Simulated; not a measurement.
**Screened interactions in TaO2 (1T sheet)**

How strongly is the local Coulomb interaction screened in TaO2 (1T sheet)?

Main program and level: unnamed code; non-magnetic PBE, then constrained RPA, plane waves, PAW.

### Step 1. Starting point

The cell holds 3 atoms: 1 Ta and 2 O. Cell: a = 3.040 Å, b = 3.040 Å, c = 28.793 Å, α = 90.0°, β = 90.0°, γ = 120.0°. Vacuum lies along c.

The structure was relaxed with PBE. The structure was generated from a model, not taken from a measurement. The runs that relaxed it are not among those shown. The program's search for lower electronic states was switched off, so nothing shows that the state found is the lowest. Spin-orbit coupling is left out unless a step names it. The default PAW set here is soft_2. Its files were made with PBE. The Coulomb interaction is cut off across the vacuum.

### Step 2. PBE bands and orbital weights

This step: DFT, PBE, plane waves, PAW.

Input file input.yaml:

```yaml
crystal:
  lattice:
    - [0.0, 2.14945937, 2.14945937]
    - [2.14945937, -2.14945937, 0.0]
    - [16.6235821, 16.6235821, -16.6235821]
  atoms:
    - { symbol: Ta, position: [0.0, 0.0, 0.3211981356] }
    - { symbol: O, position: [0.3333333333, 0.6666666667, 0.3602235766] }
    - { symbol: O, position: [0.6666666667, 0.3333333333, 0.2821726945] }
  periodic: [true, true, false]
kpoints:
  mp_grid: { grid: [12, 12, 1] }
  band_path:
    path:
      - [0.0, 0.0, 0.0]
      - [0.5, 0.0, 0.0]
      - [0.33333333, 0.33333333, 0.0]
      - [0.0, 0.0, 0.0]
    npoints: 10
hamiltonian:
  xc: pbe
scf:
  occupations: { method: gaussian, width: 0.08 }
  n_extra_bands: 19
  max_iter: 150
  lower_state_search: "off"
output:
  eigenvalues: true
  forces: true
  stress: true
  fatbands: true
  write_density: true
  write_potential: true
  elf: true
  volumetric_format: npy
```

Run with:

```bash
> dft run input.yaml --threads 4 --pin off --max-ram 14745MiB --backend cpu --events-out ev --progress --plain --runs-dir out
```

Numbers of over 12 decimals in the logs are rounded to 6 here.

What it wrote:

```text
scf.n_extra_bands = 19 over 13 filled bands (N_el = 25.0): the run solves 32 bands
Engine: dft, aarch64-unknown-linux-gnu
Pseudopotentials: kind: paw
Pseudopotential: Ta, paw, valence charge 13, recommended cutoff 420 eV (normal), Ta.paw
Pseudopotential: O, paw, valence charge 6, recommended cutoff 420 eV (normal), O.paw
Functional definition: PBE
  parameter kappa = 0.804
  parameter beta = 0.066725
  exchange = pbe_x(kappa = kappa, mu = beta*pi^2/3)
  correlation = pbe_c(beta = beta)
Crystal: 3 atoms, lattice volume = 230.412 Å³
Basis set: ecut = 420 eV, 4465 PW (Γ), exchange–correlation on 48×48×400 points (8 copies of the dense FFT grid, shifted against one another)
Bands: 32, of which v1, the nominal top of the filled ones, is band 13 counted from 1 (12 counted from 0)
Symmetry: 12 space group operations
Space group: P-3m1 (ITA 164), of the structure as read, at distance tolerance 6.1e-5 Å
k-points: 19 of 144
Non-local potential: Ta, projectors of the file, l = 0: 3, l = 1: 2, l = 2: 2, l = 3: 1
Non-local potential: O, projectors of the file, l = 0: 2, l = 1: 2, l = 2: 1
PAW form: soft (Blöchl's): semilocal exchange-correlation on the pseudo side does not see the compensation charge
PAW one-centre angular grid: Ta, 590 points (default); XC on 64 Gauss nodes
PAW one-centre angular grid: O, 110 points (default); XC on 64 Gauss nodes
Initial density: superposition of atomic densities (neutral atoms: chi_scale 0, normalization atom), corrected by the library's trained network
Initial wavefunctions: pseudopotential atomic-orbital guess
Functional: x = pbe(κ = 0.804, μ = 0.219515), c = pbe(β = 0.066725)
SCF iter   1: F=—  HF=-11069.083299 eV  |F-HF|=—  |Δ(HF+E_count)|=         —  Δρ=2.90e-3  dr2=1.42e-2  ethr=1.77e-3  ⟨swp⟩=11.6  Hψ=4651  notcnv=0  defer=141
preconditioner: auto → LDOS  [insulator: Δε(μ)=0.078 eV  Ē_g=17.670 eV  σ=0.080 eV  W_gap=0.51  n_scr=16 (ndim 8)  ℏωp=10.1 eV  f_vac=0.817  D(μ)=2.87/eV (n_scr^D=12)  ε∞_Penn≈1.3  β→1.0]
SCF iter   2: F=—  HF=-11069.084091 eV  |F-HF|=—  |Δ(HF+E_count)|=   7.92e-4  Δρ=1.18e-3  dr2=1.95e-3  ethr=5.66e-5  ⟨swp⟩=3.5  Hψ=1309  notcnv=0  defer=267
SCF iter   3: F=—  HF=-11069.083826 eV  |F-HF|=—  |Δ(HF+E_count)|=   2.65e-4  Δρ=4.26e-4  dr2=4.55e-4  ethr=7.80e-6  ⟨swp⟩=3.1  Hψ=666  notcnv=0  defer=267
SCF iter   4: F=—  HF=-11069.083828 eV  |F-HF|=—  |Δ(HF+E_count)|=   2.06e-6  Δρ=1.71e-4  dr2=8.64e-5  ethr=1.82e-6  ⟨swp⟩=2.6  Hψ=569  notcnv=0  defer=267
SCF iter   5: F=—  HF=-11069.083797 eV  |F-HF|=—  |Δ(HF+E_count)|=   3.07e-5  Δρ=3.90e-5  dr2=3.97e-6  ethr=3.46e-7  ⟨swp⟩=3.0  Hψ=663  notcnv=0  defer=267
SCF iter   6: F=-11069.083800 eV  HF=-11069.083800 eV  |F-HF|=3.85e-7  |Δ(HF+E_count)|=   2.27e-6  Δρ=5.93e-6  dr2=7.60e-8  ethr=4.00e-10  ⟨swp⟩=34.5  Hψ=9347  notcnv=0
SCF 1 converged in 6 iterations: F = -11069.083800 eV  dr2 = 7.60e-8
  greatest PAW one-centre occupation: 0.999 electrons in one spin orbital (limit 2), on the Ta atom at site 0 (counted from 0), in its partial waves of l = 0
NSCF: frozen V_eff on 31 k-points
WARN: The output density's exchange-correlation potential varies sharply where the density is thin. Do not read a vacuum level from v_tot or v_xc, or from such a field of the output density. On a cell that repeats whose density bears no net charge and no dipole along the vacuum's axis use v_es (v_loc + v_h of the components); under efield.dipole_correction with no amplitude use v_es + v_field, which holds any externa [...]
SCF converged after 6 iterations
Free energy (F): -11069.083800 eV
Harris-Foulkes:  -11069.083800 eV  (|F-HF|=3.85e-7)
Internal energy: -11069.074700 eV  (E = F + TS)
E sigma→0 (E₀):  -11069.079250 eV
Entropy (-TS):   -0.009100 eV (-3.033 meV/atom)
Fermi energy:    -5.077760 eV
--- Per-component energies (eV) ---
  E_band       = -638.745273
  E_kinetic    = 714.769379
  E_local      = -44734.247645  (includes V_loc(G=0)·N_el)
  E_nonlocal   = 109.725037
  E_hartree    = 21923.147527
  E_xc         = -365.380027
  E_vxc        = -391.427819  (∫ρ·V_xc dr)
  E_paw        = -8712.349911  (= ΣΔE_a)
  E_vpaw       = -183.843984  (= ΣTr[D̂ρ^β])
  E_aug_tail   = 0.005102  (compensation charges beyond the density's cutoff)
  E_ewald      = 19995.255838
  E_smearing   = -0.009100  (= −TS)
  E_closure    = -0.000000  (closes the sum)
  Σ components = -11069.083800   (vs F -11069.083800, Δ=0.00e0)
--- Forces (eV/Å), atoms counted from 1 ---
  atom   1  Ta     0.00000000     0.00000000     0.00000000
  atom   2  O     -0.02522376    -0.02522376     0.02522376
  atom   3  O      0.02522376     0.02522376    -0.02522376
  max |Σ_I F_I| component: 1.39e-17 eV/Å
--- 2D stress c σ (N/m, compression-positive) ---
        0.095479      -0.047740       0.047740
       -0.047740       0.095479       0.047740
        0.047740       0.047740       0.095479
  P = ½ c Tr σ = 0.1432 N/m
--- Band table (eV; the first three rows and the last of 19) ---
  k-point 0: bands = [... 9 lower, -9.6402, -9.1453, -9.1453, -4.9366, -4.9366, -3.4613, -2.3399, -0.4639 (-0.4653°), ... 15 higher]
  k-point 1: bands = [... 9 lower, -9.5644, -9.4554, -9.2786, -4.9780, -4.7390, -3.4403, -2.0386, -0.6614 (-0.6615°), ... 15 higher]
  k-point 2: bands = [... 9 lower, -10.3938, -9.5659, -9.2103, -5.1277, -4.2490, -3.3819, -1.4203, -0.7703 (-0.7703°), ... 15 higher]
  k-point 18: bands = [... 9 lower, -10.5027, -10.5027, -9.8776, -4.1355, -3.6266, -3.6266, 0.6078, 0.6078, ... 15 higher]
  ° read free of the cell's end (the report's vacuum.weakly_bound_levels)
  °? not known for the slab's own: over its row's bound_up_to_ev there, or no deeper under its free states than its continued_xc_part_ev in size
```

It took 6.6 s on 4 threads of Arm Neoverse V1, shared host; peak memory 0.59 GiB.

In the SCF lines HF is the Harris–Foulkes energy and dr2 the Hartree energy of the density residual, in eV; the loop may stop once dr2 is under the threshold and the program's other checks hold. Hψ counts applications of the Hamiltonian.

Electronic bands along the path, in eV, zero at the Fermi level:

```csv
point,band 9,band 10,band 11,band 12,band 13,band 14,band 15,band 16
Γ,-7.25,-4.56,-4.07,-4.07,0.14,0.14,1.62,2.74
halfway,-6.72,-6.04,-4.72,-4.04,-0.27,1.44,1.83,3.91
M,-5.95,-5.91,-4.63,-4.52,-0.72,2.47,2.73,5.48
halfway,-5.83,-5.56,-5.49,-4.59,-0.04,2.02,2.16,5.62
K,-6.81,-5.42,-5.42,-4.80,0.94,1.45,1.45,5.69
halfway,-6.76,-5.68,-5.36,-4.04,0.34,0.70,2.38,4.51
Γ,-7.25,-4.56,-4.07,-4.07,0.14,0.14,1.62,2.74
```

Of the projections kept (Ta 5d, O 2p), the largest for each band there; the rest of the weight can lie on other orbitals:

```csv
point,band 9,band 10,band 11,band 12,band 13,band 14,band 15,band 16
Γ,O 2p 0.60,O 2p 0.98,O 2p 0.98,O 2p 0.98,Ta 5d 0.95,Ta 5d 0.95,Ta 5d 0.57,O 2p 0.09
M,O 2p 0.71,O 2p 0.94,O 2p 0.97,O 2p 0.96,Ta 5d 0.67,Ta 5d 0.84,Ta 5d 0.99,Ta 5d 0.63
K,O 2p 0.81,O 2p 0.78,O 2p 0.78,O 2p 0.97,Ta 5d 0.95,Ta 5d 0.69,Ta 5d 0.69,Ta 5d 0.63
Γ,O 2p 0.60,O 2p 0.98,O 2p 0.98,O 2p 0.98,Ta 5d 0.95,Ta 5d 0.95,Ta 5d 0.57,O 2p 0.09
```

Electrostatic potential energy in the ca plane at fractional y = 0.000, with atoms of Ta within 0.2 Å of it. With pseudopotentials it is smooth inside the atoms' cores, unlike the true potential.

Values in eV, 5 rows by 16 columns, each cell a mean:
```
  0   0   0   0   0   0  -1 -12 -44 -30  -3   0   0   0   0   0
  0   0   0   0   0   0  -1  -6 -21 -13  -2   0   0   0   0   0
  0   0   0   0   0   0   0  -5 -10  -7  -2   0   0   0   0   0
  0   0   0   0   0   0  -1  -7 -30 -18  -2   0   0   0   0   0
  0   0   0   0   0   0  -1 -13 -46 -33  -4   0   0   0   0   0
```
Columns run along c (16.0 Å, from fractional 0.02 to 0.58 of the cell; values clipped at the 3rd and 97th percentile), rows up along a (3.0 Å). Atoms in or near the plane, at fractional coordinates: Ta at (0.32, 0.00).

Valence density in the ca plane at fractional y = 0.000, with atoms of Ta within 0.2 Å of it. It is the smooth field of the valence electrons, not physical close to the nuclei.

Values in e/Å³, 5 rows by 16 columns, each cell a mean:
```
0.0 0.0 0.0 0.0 0.0 0.0 0.0 0.3 3.4 1.6 0.1 0.0 0.0 0.0 0.0 0.0
0.0 0.0 0.0 0.0 0.0 0.0 0.0 0.3 0.7 0.5 0.1 0.0 0.0 0.0 0.0 0.0
0.0 0.0 0.0 0.0 0.0 0.0 0.0 0.4 0.3 0.4 0.2 0.0 0.0 0.0 0.0 0.0
0.0 0.0 0.0 0.0 0.0 0.0 0.0 0.3 1.4 0.7 0.1 0.0 0.0 0.0 0.0 0.0
0.0 0.0 0.0 0.0 0.0 0.0 0.0 0.3 3.7 2.0 0.1 0.0 0.0 0.0 0.0 0.0
```
Columns run along c (16.0 Å, from fractional 0.02 to 0.58 of the cell), rows up along a (3.0 Å). Atoms in or near the plane, at fractional coordinates: Ta at (0.32, 0.00).

### Step 3. Constrained RPA: Ta t2g, bands v1 to c2, 6×6×1 mesh, medium accuracy

Constrained RPA screens the interaction with every transition except those inside the target bands, which a later many-body model would treat itself.

This step: constrained RPA on PBE, plane waves, PAW.

input.yaml, the sections that differ from step 2:

```yaml
kpoints:
  mp_grid: { grid: [12, 12, 1] }
output:
  crpa:
    kmesh: [6, 6, 1]
    target_bands: [v1, c2]
    projections: [{ species: Ta, l: d, shell: 5, orbitals: [dxz, dyz, dxy] }]
  local_orbitals:
    kmesh: [12, 12, 1]
    orbitals: [{ species: Ta, l: d, shell: 5, orbitals: [dxz, dyz, dxy] }]
    window: { bands: [v1, c2] }
    seedname: lo
# crystal, hamiltonian, scf: as in step 2
```

What it wrote:

```text
[...]
Crystal: 3 atoms, lattice volume = 230.412 Å³
Basis set: ecut = 420 eV, 4465 PW (Γ)
Bands: 32, of which v1, the nominal top of the filled ones, is band 13 counted from 1 (12 counted from 0)
Symmetry: 12 space group operations
[...]
k-points: 19 of 144
[...]
SCF iter   1: F=—  HF=-11069.083233 eV  |F-HF|=—  |Δ(HF+E_count)|=         —  Δρ=2.90e-3  dr2=1.42e-2  ethr=1.77e-3  ⟨swp⟩=11.6  Hψ=4651  notcnv=0  defer=141
[...]
SCF iter   6: F=-11069.083852 eV  HF=-11069.083851 eV  |F-HF|=2.07e-7  |Δ(HF+E_count)|=   2.76e-6  Δρ=5.87e-6  dr2=7.31e-8  ethr=4.00e-10  ⟨swp⟩=22.3  Hψ=6971  notcnv=0
SCF 1 converged in 6 iterations: F = -11069.083852 eV  dr2 = 7.31e-8
[...]
NSCF: frozen V_eff on 22 k-points
[...]
cRPA screening: q 1/36
cRPA screening: q 2/36
cRPA screening: q 8/36 (q-point 3)
cRPA screening: q 14/36 (q-point 4)
cRPA screening: q 17/36 (q-point 8)
cRPA screening: q 23/36 (q-point 9)
cRPA screening: q 35/36 (q-point 15)
SCF converged after 6 iterations
Free energy (F): -11069.083852 eV
[...]
Internal energy: -11069.074752 eV  (E = F + TS)
E sigma→0 (E₀):  -11069.079302 eV
Entropy (-TS):   -0.009100 eV (-3.033 meV/atom)
Fermi energy:    -5.077621 eV
[...]
--- Band table (eV; the first three rows and the last of 19) ---
  k-point 0: bands = [... 9 lower, -9.6400, -9.1452, -9.1452, -4.9365, -4.9365, -3.4612, -2.3389, -0.4676, ... 15 higher]
  k-point 1: bands = [... 9 lower, -9.5643, -9.4553, -9.2784, -4.9778, -4.7389, -3.4401, -2.0376, -0.6608, ... 15 higher]
  k-point 2: bands = [... 9 lower, -10.3936, -9.5658, -9.2102, -5.1275, -4.2488, -3.3817, -1.4194, -0.7691, ... 15 higher]
  k-point 18: bands = [... 9 lower, -10.5025, -10.5025, -9.8775, -4.1353, -3.6264, -3.6264, 0.6080, 0.6080, ... 15 higher]
  the weakly bound empty levels are not read free of the cell's end (no_gap_told)
--- cRPA (band scheme, projected local orbitals): target bands 13..15 (1-based), 3 Wannier function(s), 6×6×1 mesh, 30 bands' worth read of 35 solved, ecut_chi 136.0 eV, v(q+G=0) probe_charge, pair densities all_electron ---
  χ-basis size per q: N_G = 793..846
  window electrons = 1.0000, filled by tetrahedron_uncorrected; constrained ε̄⁻¹(q = 0, 0) head = 0.732639; min gauge Gram eig = 0.5744
  Kanamori averages over each shell's own Wannier functions (sites counted from 0, functions from 1):
    Site 0, 5D, 3 of 5 d orbitals (Wannier functions 1, 2, 3; wannier90's mr 2, 3, 5):
      screened: U = 4.3415 eV, U' = 3.7181 eV, J = 0.3049 eV
      screened, to within: U = 1.5e-2 eV, U' = 1.5e-2 eV, J = 7.1e-4 eV
      bare: V = 11.0810 eV, V' = 10.1773 eV, J = 0.4173 eV
  Hermiticity witness max|P − P†| over intra, direct and exchange elements: 9.77e-15 eV (screened), 1.78e-15 eV (bare)
  Reality witness max|Im| over intra, direct and exchange elements: 8.22e-17 eV (screened), 5.53e-17 eV (bare)
```

Elapsed: 51 s, on 4 threads; peak memory 1.4 GiB; 3.2 min of CPU time.

Numbers from this step:

| Property | Result |
| --- | --- |
| U | 4.341 eV |
| U prime (inter-orbital) | 3.718 eV |
| J | 0.3049 eV |
| bare V | 11.08 eV |
| bare J | 0.4173 eV |
| stated bound on U | 0.01463 eV |
| U over bare V | 0.3918 |
| electrons in the window | 1.000 |
| head of the constrained inverse dielectric matrix | 0.7326 |
| least eigenvalue of the projection's overlap | 0.5744 |
| target functions | 3 |
| bands in the sums | 30 |
| r.m.s. miss of the model bands | 2.06e-4 eV |
| width of the target bands | 3.451 eV |
| weight of the projected orbitals in the window | 0.7892 |

On the Ta t2g shell, screening brings the on-site interaction from 11.1 eV down to U = 4.34 eV.

Kanamori averages over each shell's functions. Crpa shells, by row:

```csv
site,element,shell,orbitals,U (eV),U' (eV),J (eV),bare V (eV),bare V' (eV),bare J (eV),bound on U (eV)
1,Ta,5D,3,4.341,3.718,0.3049,11.08,10.18,0.4173,0.01463
```

Density-density elements U_iijj, eV. U matrix, by row:

```csv
orbital,Ta1 dxz,Ta1 dyz,Ta1 dxy
Ta1 dxz,4.341,3.718,3.718
Ta1 dyz,3.718,4.341,3.718
Ta1 dxy,3.718,3.718,4.341
```

Exchange elements U_ijji, eV. J matrix, by row:

```csv
orbital,Ta1 dxz,Ta1 dyz,Ta1 dxy
Ta1 dxz,-,0.305,0.305
Ta1 dyz,0.305,-,0.305
Ta1 dxy,0.305,0.305,-
```

Projected local orbitals of the target window. Electronic bands along the path, in eV, zero at the Fermi level; # counts the bands kept:

```csv
point,#1,#2,#3
Γ,0.14,0.14,1.62
halfway,-0.27,1.44,1.83
M,-0.72,2.47,2.73
halfway,-0.04,2.02,2.16
K,0.94,1.45,1.45
halfway,0.34,0.70,2.38
Γ,0.14,0.14,1.62
```

The same for Kohn-Sham, solved directly:

```csv
point,#1,#2,#3
Γ,0.14,0.14,1.62
M,-0.72,2.47,2.73
K,0.94,1.45,1.45
Γ,0.14,0.14,1.62
```

The first set of electronic bands as a text plot (rows in eV, shown from -0.7 to 1.5 only):

```
    1.4 |         **                    ***
    1.3 |
    1.2 |                                  **
    1.1 |
    1.0 |       **
    1.0 |                                **  **
    0.9 |                               *
    0.8 |                                  **
    0.7 |     **                      **     **************
    0.6 |                                      ***
    0.5 |                                         **
    0.4 |   **                       *                     **
    0.3 |                                           **
    0.2 | **                        *                 ***    ***
    0.1 |***                                             ********
    0.0 |   **
    0.0 |     **                   *
   -0.1 |       **
   -0.2 |         **              *
   -0.3 |
   -0.4 |           **          **
   -0.5 |             **
   -0.6 |               **     *
   -0.7 |                 *****
         Γ                   M           K                      Γ
```

Onsite levels, by row:

```csv
orbital,level less Fermi level (eV)
Ta1 dxz,1.199
Ta1 dyz,1.199
Ta1 dxy,1.199
```

Largest distinct elements between sites. Hoppings, by row:

```csv
from,to,cell,distance (Å),t (eV)
Ta1 dxy,Ta1 dxy,0 1 0,3.04,-0.6464
Ta1 dxz,Ta1 dxz,-1 0 0,3.04,0.1915
Ta1 dxy,Ta1 dxz,-1 -1 0,3.04,-0.0826
Ta1 dxz,Ta1 dyz,0 1 0,3.04,0.0691
Ta1 dxy,Ta1 dxy,-1 1 0,5.265,-0.0341
Ta1 dyz,Ta1 dxz,0 -2 0,6.08,-0.0226
Ta1 dxz,Ta1 dxz,3 3 0,9.119,-0.0199
Ta1 dxz,Ta1 dxz,-2 -2 0,6.08,0.0166
Ta1 dxz,Ta1 dxz,1 -1 0,5.265,0.0133
Ta1 dyz,Ta1 dyz,2 -1 0,8.043,0.0123
Ta1 dxz,Ta1 dxz,0 2 0,6.08,0.0093
Ta1 dyz,Ta1 dxy,-1 -2 0,5.265,0.0073
```

(Part 1 of 2 ends here.)

[Paths, hosts, dates, memory and timing lines, banners, echoed tables and standing remarks are left out of the program output.]

[Logs are printed without paths, hosts, clocks, repeated set-up lines and the standing remarks that a program may print on its own settings, such as how far it seeks lower states.]

[Runs of the session that timed out or met a known fault of the program may be left out.]

[Hosts, paths, dates, database ids (printed as entryN), source tags and the programs' standing remarks are cut or masked in the printed files.]
